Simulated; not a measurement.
# Se on Mo(110): change of the work function, part 2 of 4

How does Se on the hollow site change the work function of Mo(110) as the layer fills?

Plane-wave DFT, PBE, built-in PAW.

So far, work function, upper face (eV): step 2 (the clean slab) 4.60.

**3. Adsorbate added, k-mesh 4×4×1, coverage 0.111 ML**

System of this step: Se/Mo(110). The cell holds 37 atoms: 36 Mo and 1 Se. Cell: a = 8.184 Å, b = 8.184 Å, c = 27.004 Å, α = 90.0°, β = 90.0°, γ = 70.5°. Vacuum lies along c.

The clean slab as it ended is repeated in the plane and the adsorbate is set on one face; the cell's size fixes the coverage, and the k-mesh shrinks with it to keep the sampling density about even. Adsorbate and upper layers relax, since the dipole depends on the height.

File input.yaml:

```yaml
crystal:
  lattice:
    - [6.6821590821, -4.725, 0.0]
    - [6.6821590821, 4.725, 0.0]
    - [0.0, 0.0, 27.0044874923]
  atoms:
    - { symbol: Mo, position: [0.0, 0.0, 0.3332779414] }
    - { symbol: Mo, position: [0.1666666667, 0.1666666667, 0.4157600237] }
    - { symbol: Mo, position: [0.0, 0.0, 0.4990654282] }
    - { symbol: Mo, position: [0.1666666667, 0.1666666667, 0.5785393209] }
    - { symbol: Mo, position: [0.0, 0.3333333333, 0.3332779414] }
    - { symbol: Mo, position: [0.1666666667, 0.5, 0.4157600237] }
    - { symbol: Mo, position: [0.0, 0.3333333333, 0.4990654282] }
    - { symbol: Mo, position: [0.1666666667, 0.5, 0.5785393209] }
    - { symbol: Mo, position: [0.0, 0.6666666667, 0.3332779414] }
    - { symbol: Mo, position: [0.1666666667, 0.8333333333, 0.4157600237] }
    - { symbol: Mo, position: [0.0, 0.6666666667, 0.4990654282] }
    - { symbol: Mo, position: [0.1666666667, 0.8333333333, 0.5785393209] }
    - { symbol: Mo, position: [0.3333333333, 0.0, 0.3332779414] }
    - { symbol: Mo, position: [0.5, 0.1666666667, 0.4157600237] }
    - { symbol: Mo, position: [0.3333333333, 0.0, 0.4990654282] }
    - { symbol: Mo, position: [0.5, 0.1666666667, 0.5785393209] }
    - { symbol: Mo, position: [0.3333333333, 0.3333333333, 0.3332779414] }
    - { symbol: Mo, position: [0.5, 0.5, 0.4157600237] }
    - { symbol: Mo, position: [0.3333333333, 0.3333333333, 0.4990654282] }
    - { symbol: Mo, position: [0.5, 0.5, 0.5785393209] }
    - { symbol: Mo, position: [0.3333333333, 0.6666666667, 0.3332779414] }
    - { symbol: Mo, position: [0.5, 0.8333333333, 0.4157600237] }
    - { symbol: Mo, position: [0.3333333333, 0.6666666667, 0.4990654282] }
    - { symbol: Mo, position: [0.5, 0.8333333333, 0.5785393209] }
    - { symbol: Mo, position: [0.6666666667, 0.0, 0.3332779414] }
    - { symbol: Mo, position: [0.8333333333, 0.1666666667, 0.4157600237] }
    - { symbol: Mo, position: [0.6666666667, 0.0, 0.4990654282] }
    - { symbol: Mo, position: [0.8333333333, 0.1666666667, 0.5785393209] }
    - { symbol: Mo, position: [0.6666666667, 0.3333333333, 0.3332779414] }
    - { symbol: Mo, position: [0.8333333333, 0.5, 0.4157600237] }
    - { symbol: Mo, position: [0.6666666667, 0.3333333333, 0.4990654282] }
    - { symbol: Mo, position: [0.8333333333, 0.5, 0.5785393209] }
    - { symbol: Mo, position: [0.6666666667, 0.6666666667, 0.3332779414] }
    - { symbol: Mo, position: [0.8333333333, 0.8333333333, 0.4157600237] }
    - { symbol: Mo, position: [0.6666666667, 0.6666666667, 0.4990654282] }
    - { symbol: Mo, position: [0.8333333333, 0.8333333333, 0.5785393209] }
    - { symbol: Se, position: [0.28, 0.28, 0.6667220586] }
kpoints:
  mp_grid: { grid: [4, 4, 1] }
hamiltonian:
  xc: pbe
scf:
  occupations: { method: fermi_dirac, width: 0.1 }
  convergence: { dr2_threshold: 1.0e-08 }
efield:
  axis: 3
  dipole_correction: true
  ramp_position: 0.97
  ramp_width: 0.06
relax:
  f_tol: 0.02
  max_steps: 60
  constraints:
    - { sites: [0, 1, 4, 5, 8, 9, 12, 13, 16, 17, 20, 21, 24, 25, 28, 29, 32, 33] }
output:
  write_potential: true
  write_density: true
  volumetric_format: npy
```

Started as:

```bash
> dft run input.yaml --threads 4 --pin off --max-ram 16384MiB --backend cpu --events-out ev --progress --plain --runs-dir out
```

Numbers of over 12 decimals in the logs are rounded to 6 here.

Output:

```text
[...]
Crystal: 37 atoms, lattice volume = 1705.236 Å³
Basis set: ecut = 420 eV, 33319 PW (Γ), exchange–correlation on 120×120×384 points (8 copies of the dense FFT grid, shifted against one another)
Bands: 312, of which v1, the nominal top of the filled ones, is band 260 counted from 1 (259 counted from 0)
Symmetry: 2 space group operations
[...]
k-points: 7 of 16 (time reversal used)
[...]
SCF iter   1: F=—  HF=-183866.098192 eV  |F-HF|=—  |Δ(HF+E_count)|=         —  Δρ=4.12e-3  dr2=1.59e0  ethr=1.77e-3  p=-0.003 e·Å  D=-2.83e-4 V/Å  ΔV_dip=0.01 eV  dr2_dipole=9.05e-2  V_vac-E_F(+/−)=4.83/4.82 eV  ⟨swp⟩=9.9  Hψ=11059  notcnv=0
[...]
SCF iter  10: F=-183866.041865 eV  HF=-183866.041865 eV  |F-HF|=1.47e-8  |Δ(HF+E_count)|=   5.41e-8  Δρ=3.33e-7  dr2=3.85e-9  ethr=1.92e-12  p=-0.096 e·Å  D=-1.01e-2 V/Å  ΔV_dip=0.27 eV  dr2_dipole=1.18e-10  V_vac-E_F(+/−)=4.95/4.67 eV  ⟨swp⟩=10.6  Hψ=15274  notcnv=0
SCF 1 converged in 10 iterations: F = -183866.041865 eV  dr2 = 3.85e-9
[...]
relax step   1: F+E_penalty+E_count = -183866.04186468 eV  Δ(F+E_penalty+E_count) = +0.000e0 eV  max|allowed force component| = 2.909e0 eV/Å  Δτ_max = 0.0000 Å  (10 SCF iters, accepted)
[...]
SCF iter  10: F=-183866.683926 eV  HF=-183866.683926 eV  |F-HF|=8.44e-9  |Δ(HF+E_count)|=   1.73e-8  Δρ=2.33e-7  dr2=1.38e-9  ethr=1.92e-12  p=-0.043 e·Å  D=-4.55e-3 V/Å  ΔV_dip=0.12 eV  dr2_dipole=5.72e-12  V_vac-E_F(+/−)=4.80/4.68 eV  ⟨swp⟩=10.4  Hψ=14845  notcnv=0
SCF 2 converged in 10 iterations: F = -183866.683926 eV  dr2 = 1.38e-9
relax step   2: F+E_penalty+E_count = -183866.68392593 eV  Δ(F+E_penalty+E_count) = -6.421e-1 eV  max|allowed force component| = 1.641e0 eV/Å  Δτ_max = 0.1949 Å  (10 SCF iters, accepted)
SCF iter   1: F=—  HF=-183866.882488 eV  |F-HF|=—  |Δ(HF+E_count)|=         —  Δρ=1.94e-3  dr2=1.00e-1  ethr=3.19e-4  p=-0.043 e·Å  D=-4.55e-3 V/Å  ΔV_dip=0.12 eV  dr2_dipole=9.67e-4  V_vac-E_F(+/−)=4.80/4.68 eV  ⟨swp⟩=5.3  Hψ=4710  notcnv=0
[...]
SCF iter   9: F=-183866.866243 eV  HF=-183866.866243 eV  |F-HF|=2.21e-8  |Δ(HF+E_count)|=   1.57e-8  Δρ=3.98e-7  dr2=5.99e-9  ethr=1.92e-12  p=-0.006 e·Å  D=-6.56e-4 V/Å  ΔV_dip=0.02 eV  dr2_dipole=1.02e-11  V_vac-E_F(+/−)=4.70/4.68 eV  ⟨swp⟩=11.0  Hψ=15814  notcnv=0
SCF 3 converged in 9 iterations: F = -183866.866243 eV  dr2 = 5.99e-9
relax step   3: F+E_penalty+E_count = -183866.86624308 eV  Δ(F+E_penalty+E_count) = -1.823e-1 eV  max|allowed force component| = 3.612e-1 eV/Å  Δτ_max = 0.1948 Å  (9 SCF iters, accepted)
[...]
relax step   4: F+E_penalty+E_count = -183866.93295498 eV  Δ(F+E_penalty+E_count) = -6.671e-2 eV  max|allowed force component| = 3.065e-1 eV/Å  Δτ_max = 0.2000 Å  (9 SCF iters, accepted)
[...]
relax step   5: F+E_penalty+E_count = -183866.97122019 eV  Δ(F+E_penalty+E_count) = -3.827e-2 eV  max|allowed force component| = 1.772e-1 eV/Å  Δτ_max = 0.1949 Å  (9 SCF iters, accepted)
[...]
relax step   6: F+E_penalty+E_count = -183866.98745394 eV  Δ(F+E_penalty+E_count) = -1.623e-2 eV  max|allowed force component| = 1.278e-1 eV/Å  Δτ_max = 0.2000 Å  (9 SCF iters, accepted)
SCF iter   1: F=—  HF=-183866.989422 eV  |F-HF|=—  |Δ(HF+E_count)|=         —  Δρ=6.50e-4  dr2=6.32e-3  ethr=8.04e-6  p=0.020 e·Å  D=2.08e-3 V/Å  ΔV_dip=-0.06 eV  dr2_dipole=4.77e-6  V_vac-E_F(+/−)=4.62/4.68 eV  ⟨swp⟩=3.0  Hψ=3872  notcnv=0
[...]
SCF iter   8: F=-183866.991363 eV  HF=-183866.991363 eV  |F-HF|=9.63e-9  |Δ(HF+E_count)|=   1.88e-8  Δρ=2.40e-7  dr2=1.46e-9  ethr=1.92e-12  p=0.018 e·Å  D=1.91e-3 V/Å  ΔV_dip=-0.05 eV  dr2_dipole=5.67e-12  V_vac-E_F(+/−)=4.63/4.68 eV  ⟨swp⟩=10.3  Hψ=15330  notcnv=0
SCF 7 converged in 8 iterations: F = -183866.991363 eV  dr2 = 1.46e-9
relax step   7: F+E_penalty+E_count = -183866.99136275 eV  Δ(F+E_penalty+E_count) = -3.909e-3 eV  max|allowed force component| = 1.465e-2 eV/Å  Δτ_max = 0.0260 Å  (8 SCF iters, accepted)
NSCF: frozen V_eff on 7 k-points
[...]
SCF converged after 8 iterations
Free energy (F): -183866.991363 eV
[...]
Internal energy: -183865.967691 eV  (E = F + TS)
E sigma→0 (E₀):  -183866.479527 eV
Entropy (-TS):   -1.023672 eV (-27.667 meV/atom)
Fermi energy:    4.117806 eV
Dipole field:    D = 0.001912 V/Å  (p = 0.018017 e·Å, saw-weighted, corrected)
Work function:   Φ+ = 4.6293 eV   Φ− = 4.6809 eV
[...]
--- Forces (eV/Å), atoms counted from 1 ---
  atom   1  Mo    -0.01733852     0.00000000     0.52367083
  atom   2  Mo     0.02980428     0.00000000    -0.45493914
  atom   3  Mo    -0.00169770     0.00000000    -0.00044955
  atom   4  Mo     0.00072930     0.00000000    -0.01034829
  atom   5  Mo    -0.01786932    -0.02487112     0.49401742
  atom   6  Mo     0.00072705    -0.01667253    -0.43309450
  atom   7  Mo     0.00136284     0.00171037     0.00435973
  atom   8  Mo    -0.00116587    -0.00028228     0.00430843
  atom   9  Mo     0.00024777    -0.04023564     0.49950933
  atom  10  Mo     0.12034912     0.00253858    -0.57598817
  atom  11  Mo     0.00075792    -0.00855530    -0.00066051
  atom  12  Mo     0.01087575    -0.00598728     0.00000116
  atom  13  Mo    -0.01786932     0.02487112     0.49401742
  atom  14  Mo     0.00072705     0.01667253    -0.43309450
  atom  15  Mo     0.00136284    -0.00171037     0.00435973
  atom  16  Mo    -0.00116587     0.00028228     0.00430843
  atom  17  Mo    -0.00011335     0.00000000     0.48652704
  atom  18  Mo    -0.02942992     0.00000000    -0.45330590
  atom  19  Mo    -0.00024898     0.00000000    -0.00024473
  atom  20  Mo    -0.00194004     0.00000000    -0.00651395
  atom  21  Mo     0.01778897    -0.02447301     0.49383494
  atom  22  Mo    -0.12044874    -0.00312239    -0.57598648
  atom  23  Mo    -0.00215479    -0.00104512     0.00000287
  atom  24  Mo    -0.01066901     0.00264946     0.00707395
  atom  25  Mo     0.00024777     0.04023564     0.49950933
  atom  26  Mo     0.12034912    -0.00253858    -0.57598817
  atom  27  Mo     0.00075792     0.00855530    -0.00066051
  atom  28  Mo     0.01087575     0.00598728     0.00000116
  atom  29  Mo     0.01778897     0.02447301     0.49383494
  atom  30  Mo    -0.12044874     0.00312239    -0.57598648
  atom  31  Mo    -0.00215479     0.00104512     0.00000287
  atom  32  Mo    -0.01066901    -0.00264946     0.00707395
  atom  33  Mo     0.01747829     0.00000000     0.52409855
  atom  34  Mo    -0.00104572     0.00000000    -0.43848748
  atom  35  Mo     0.00011791     0.00000000    -0.00191809
  atom  36  Mo     0.00010177     0.00000000    -0.01464672
  atom  37  Se     0.00397180     0.00000000     0.01179329
  max |Σ_I F_I| component: 7.83e-6 eV/Å
--- Band table (eV; the first three rows and the last of 7) ---
  k-point 0: bands = [... 256 lower, 4.0115, 4.0890, 4.1879, 4.2594, 4.4242, 4.4275, 4.4869, 4.6317, ... 48 higher]
  k-point 1: bands = [... 256 lower, 4.0223, 4.0380, 4.2337, 4.3073, 4.3729, 4.4266, 4.4604, 4.5032, ... 48 higher]
  k-point 2: bands = [... 256 lower, 4.0283, 4.0472, 4.1054, 4.1295, 4.1771, 4.2448, 4.3292, 4.4097, ... 48 higher]
  k-point 6: bands = [... 256 lower, 3.6120, 3.6342, 3.6465, 3.6895, 3.6977, 3.8227, 3.9012, 3.9389, ... 48 higher]
--- Relaxed structure (7 steps of the walk, 7 accepted, 0 SCFs on fresh bases) ---
  F+E_penalty+E_count = -183866.99136275 eV   max|allowed force component| = 1.465e-2 eV/Å
  atoms:
    - { symbol: Mo, position: [0.0, 0.0, 0.333278] }
    - { symbol: Mo, position: [0.1666666667, 0.1666666667, 0.415760] }
    - { symbol: Mo, position: [0.00158923, 0.00158923, 0.499370] }
    - { symbol: Mo, position: [0.168253, 0.168253, 0.581562] }
    - { symbol: Mo, position: [2.7755575615628914e-17, 0.333333, 0.333278] }
    - { symbol: Mo, position: [0.166667, 0.5, 0.415760] }
    - { symbol: Mo, position: [0.000520987, 0.334411, 0.499616] }
    - { symbol: Mo, position: [0.158432, 0.508325, 0.578688] }
    - { symbol: Mo, position: [0.0, 0.6666666667, 0.333278] }
    - { symbol: Mo, position: [0.166667, 0.8333333333, 0.415760] }
    - { symbol: Mo, position: [-0.00278129, 0.669465, 0.497455] }
    - { symbol: Mo, position: [0.167830, 0.835881, 0.578603] }
    - { symbol: Mo, position: [0.333333, 2.7755575615628914e-17, 0.333278] }
    - { symbol: Mo, position: [0.5, 0.166667, 0.415760] }
    - { symbol: Mo, position: [0.334411, 0.000520987, 0.499616] }
    - { symbol: Mo, position: [0.508325, 0.158432, 0.578688] }
    - { symbol: Mo, position: [0.333333, 0.333333, 0.333278] }
    - { symbol: Mo, position: [0.5, 0.5, 0.415760] }
    - { symbol: Mo, position: [0.333334, 0.333334, 0.498807] }
    - { symbol: Mo, position: [0.498421, 0.498421, 0.581542] }
    - { symbol: Mo, position: [0.3333333333, 0.666667, 0.333278] }
    - { symbol: Mo, position: [0.500000, 0.833333, 0.415760] }
    - { symbol: Mo, position: [0.332241, 0.666180, 0.499631] }
    - { symbol: Mo, position: [0.498798, 0.830851, 0.578561] }
    - { symbol: Mo, position: [0.6666666667, 0.0, 0.333278] }
    - { symbol: Mo, position: [0.8333333333, 0.166667, 0.415760] }
    - { symbol: Mo, position: [0.669465, -0.00278129, 0.497455] }
    - { symbol: Mo, position: [0.835881, 0.167830, 0.578603] }
    - { symbol: Mo, position: [0.666667, 0.3333333333, 0.333278] }
    - { symbol: Mo, position: [0.833333, 0.500000, 0.415760] }
    - { symbol: Mo, position: [0.666180, 0.332241, 0.499631] }
    - { symbol: Mo, position: [0.830851, 0.498798, 0.578561] }
    - { symbol: Mo, position: [0.6666666667, 0.6666666667, 0.333278] }
    - { symbol: Mo, position: [0.8333333333, 0.8333333333, 0.415760] }
    - { symbol: Mo, position: [0.665083, 0.665083, 0.499371] }
    - { symbol: Mo, position: [0.833355, 0.833355, 0.576941] }
    - { symbol: Se, position: [0.332773, 0.332773, 0.649770] }
```

Run time: 21 min. Hardware: 4 threads of Arm Neoverse V1, shared host; peak memory 9.7 GiB.

Step by step:

```
step  energy less that of the first step (eV)  largest force component (eV/Å)
   1                                   0.0000                          2.9089
   2                                  -0.6421                          1.6412
   3                                  -0.8244                          0.3612
   4                                  -0.8911                          0.3065
   5                                  -0.9294                          0.1772
   6                                  -0.9456                          0.1278
   7                                  -0.9495                          0.0146
```

Forces are held to the 2 operations that the run works with; a distortion that breaks them can't arise in this run.

The atoms that moved most (Å):

```
atom      dx      dy      dz  length
Se37   0.705   0.000  -0.458   0.841
 Mo4   0.021   0.000   0.082   0.084
Mo20  -0.021   0.000   0.081   0.084
Mo16   0.001  -0.078   0.004   0.078
 Mo8   0.001   0.078   0.004   0.078
Mo27   0.000  -0.026  -0.043   0.051
Mo11   0.000   0.026  -0.043   0.051
Mo36   0.000   0.000  -0.043   0.043
```

The relaxed structure:

```
Mo Se
1.0
     6.68216   -4.72500    0.00000
     6.68216    4.72500    0.00000
     0.00000    0.00000   27.00449
Mo Se
36 1
Direct
  0.00000 0.00000 0.33328
  0.16667 0.16667 0.41576
  0.00159 0.00159 0.49937
  0.16825 0.16825 0.58156
  0.00000 0.33333 0.33328
  0.16667 0.50000 0.41576
  0.00052 0.33441 0.49962
  0.15843 0.50833 0.57869
  0.00000 0.66667 0.33328
  0.16667 0.83333 0.41576
  0.99722 0.66946 0.49745
  0.16783 0.83588 0.57860
  0.33333 0.00000 0.33328
  0.50000 0.16667 0.41576
  0.33441 0.00052 0.49962
  0.50833 0.15843 0.57869
  0.33333 0.33333 0.33328
  0.50000 0.50000 0.41576
  0.33333 0.33333 0.49881
  0.49842 0.49842 0.58154
  0.33333 0.66667 0.33328
  0.50000 0.83333 0.41576
  0.33224 0.66618 0.49963
  0.49880 0.83085 0.57856
  0.66667 0.00000 0.33328
  0.83333 0.16667 0.41576
  0.66946 0.99722 0.49745
  0.83588 0.16783 0.57860
  0.66667 0.33333 0.33328
  0.83333 0.50000 0.41576
  0.66618 0.33224 0.49963
  0.83085 0.49880 0.57856
  0.66667 0.66667 0.33328
  0.83333 0.83333 0.41576
  0.66508 0.66508 0.49937
  0.83336 0.83336 0.57694
  0.33277 0.33277 0.64977
```

This step gave:

* energy at zero smearing: -183866.4795 eV
* work function, upper face: 4.629 eV
* work function, lower face: 4.681 eV
* dipole along the normal: 0.01802 e·Å
* step between the vacuum levels: -0.05163 eV

Running mean over 2.227 Å of the planar mean; the ramp of the sawtooth is left out. Table of electron's electrostatic potential energy less the Fermi level by z:

z (Å), electron's electrostatic potential energy less the Fermi level (eV) and a bar from the least value:
```
      3.5        4.7 ##############################
      4.0        4.7 ##############################
      4.5        4.7 ##############################
      5.0        4.7 ##############################
      5.5        4.6 ##############################
      6.0        4.5 ##############################
      6.5        4.2 #############################
      7.0        3.2 ############################
      7.5       -0.1 ######################
      8.0       -6.0 ############
      8.5      -10.8 ####
      9.0      -12.4 ##
      9.5      -12.6 #
     10.0      -12.7 #
     10.5      -12.8 #
     11.0      -12.9 #
     11.5      -12.9 #
     12.0      -12.7 #
     12.5      -12.7 #
     13.0      -12.8 #
     13.5      -13.0 #
     14.0      -13.3 
     14.5      -13.5 
     15.0      -13.2 
     15.5      -12.8 #
     16.0      -11.8 ###
     16.5       -8.2 #########
     17.0       -2.5 ##################
     17.5        1.6 #########################
     18.0        3.1 ###########################
     18.5        3.8 #############################
     19.0        4.2 #############################
     19.5        4.5 ##############################
     20.0        4.6 ##############################
     20.5        4.6 ##############################
     21.0        4.6 ##############################
     21.5        4.6 ##############################
     22.0        4.6 ##############################
     22.5        4.6 ##############################
     23.0        4.6 ##############################
     23.5        4.6 ##############################
```

The relaxation took 7 steps and lowered the energy by 0.95 eV; the largest force on the free atoms ends at 0.015 eV/Å.

The covered face has 4.63 eV, +0.03 eV against the clean one; the bare back face has moved by -0.01 eV, a measure of how thin the slab is.

[end of part 2 of 4]

[Logs are printed without paths, hosts, clocks, repeated set-up lines and the standing remarks that a program may print on its own settings, such as how far it seeks lower states.]

[Hosts, paths, dates, database ids (printed as entryN), source tags and the programs' standing remarks are cut or masked in the printed files.]

[Maps of the electrostatic potential energy from the program leave out the sawtooth potential of an applied field or a dipole correction, so their vacuum need not be flat; planar profiles and work functions include it.]
